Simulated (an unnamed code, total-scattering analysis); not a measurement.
# TiO2: neutron weights and totals by hand

A simulated model of TiO2 at 2300 K, fixed volume (mean pressure -0.7 GPa), from ab initio molecular dynamics with the unnamed code (PBE-D3(BJ), plane waves, PAW default files, Langevin thermostat, no spin, fixed volume), at a lowered cutoff of 330 eV. The average runs over 0.60 ps of 72 atoms, so shells between rare elements are rough. Mean temperature 2253 K, largest m.s.d. 0.75 Å², energy drift +33 meV an atom (last third less first, no steady trend), Langevin friction 10 ps⁻¹; the first quarter of the run is discarded. Start: last frame of a classical run of this cell at the same density and temperature. So short a stretch relaxes bonds and nearest shells but still remembers its start. It is a melt by its history, in a run too short to show flow. Atom fractions Ti 0.3333, O 0.6667; masses Ti 47.867, O 15.999 u; density 3.2000 g/cm³; coherent lengths Ti -3.37, O 5.8037 fm. Faber–Ziman partials at a few Q:

| Q (Å⁻¹) | S Ti–O | S O–O | S Ti–Ti |
| --- | --- | --- | --- |
| 1.90 | 1.349 | -0.049 | 1.904 |
| 2.50 | -1.020 | 2.394 | 2.122 |
| 5.20 | 0.802 | 1.172 | 0.810 |

The pair function g(TiO), r in Å, every 0.06 Å up to its first minimum: 1.53 0.03, 1.59 0.40, 1.65 1.58, 1.71 3.30, 1.77 4.57, 1.83 4.97, 1.89 4.43, 1.95 3.72, 2.01 2.88, 2.07 2.28, 2.13 1.86, 2.19 1.24, 2.25 0.95, 2.31 0.73, 2.37 0.65, 2.43 0.53, 2.49 0.44, 2.55 0.35, 2.61 0.28, 2.67 0.30, 2.73 0.29.

**Tasks.** (a) The number density. (b) The neutron weights. (c) The neutron S(Q) at the listed Q. (d) The Bhatia–Thornton terms S_NN and S_CC there. (e) The number of O around Ti.

(a) The mean mass is 0.3333×47.867 + 0.6667×15.999 = 26.621 u, so ρ₀ = 3.2000/(26.621 × 1.66054) = 0.07239 Å⁻³.

(b) ⟨b⟩ = 0.3333×(-3.37) + 0.6667×5.8037 = 2.746 fm. The weight of a pair is ci cj bi bj (2 − δij)/⟨b⟩²: Ti–O -1.153, O–O 1.985, Ti–Ti 0.167; they sum to 1.000.

(c) S = 1 + Σ w (Sij − 1). At 1.90 Å⁻¹: 1 − 0.402 − 2.083 + 0.151 = -1.334; Ti–Ti pushes up most; O–O pulls down most. At 2.50 Å⁻¹: 1 + 2.328 + 2.768 + 0.188 = 6.284; O–O pushes up most. At 5.20 Å⁻¹: 1 + 0.228 + 0.341 − 0.032 = 1.537; O–O pushes up most; Ti–Ti pulls down most.

(d) S_NN = c₁²S₁₁ + c₂²S₂₂ + 2c₁c₂S₁₂ and S_CC = c₁c₂[1 + c₁c₂(S₁₁ + S₂₂ − 2S₁₂)], with 1 = Ti: 1.90 Å⁻¹: S_NN = 0.79, S_CC/(c₁c₂) = 0.81; 2.50 Å⁻¹: S_NN = 0.85, S_CC/(c₁c₂) = 2.46; 5.20 Å⁻¹: S_NN = 0.97, S_CC/(c₁c₂) = 1.08. A random mixture has S_CC/(c₁c₂) = 1; a value well above it means concentration waves of period 2π/Q: alternation near the main peak or below it, clustering toward Q = 0.

(e) n = 4πρ₀ c(O) Σ r² g Δr. The sum Σ r² g over the listed points is 138.5 Å², so n = 4π × 0.07239 × 0.6667 × 138.5 × 0.06 = 5.04; counting pairs in the frames up to 2.74 Å gives 5.03. By balance, each O has n c(Ti)/c(O) = 2.52 Ti.

The run (unnamed code, dynamics stopped short of 575 steps, PBE-D3(BJ), TiO2, 72 atoms, k-mesh 1×1×1, cutoff 330 eV) took 84 min on 4 threads of Arm Neoverse V2, shared host.
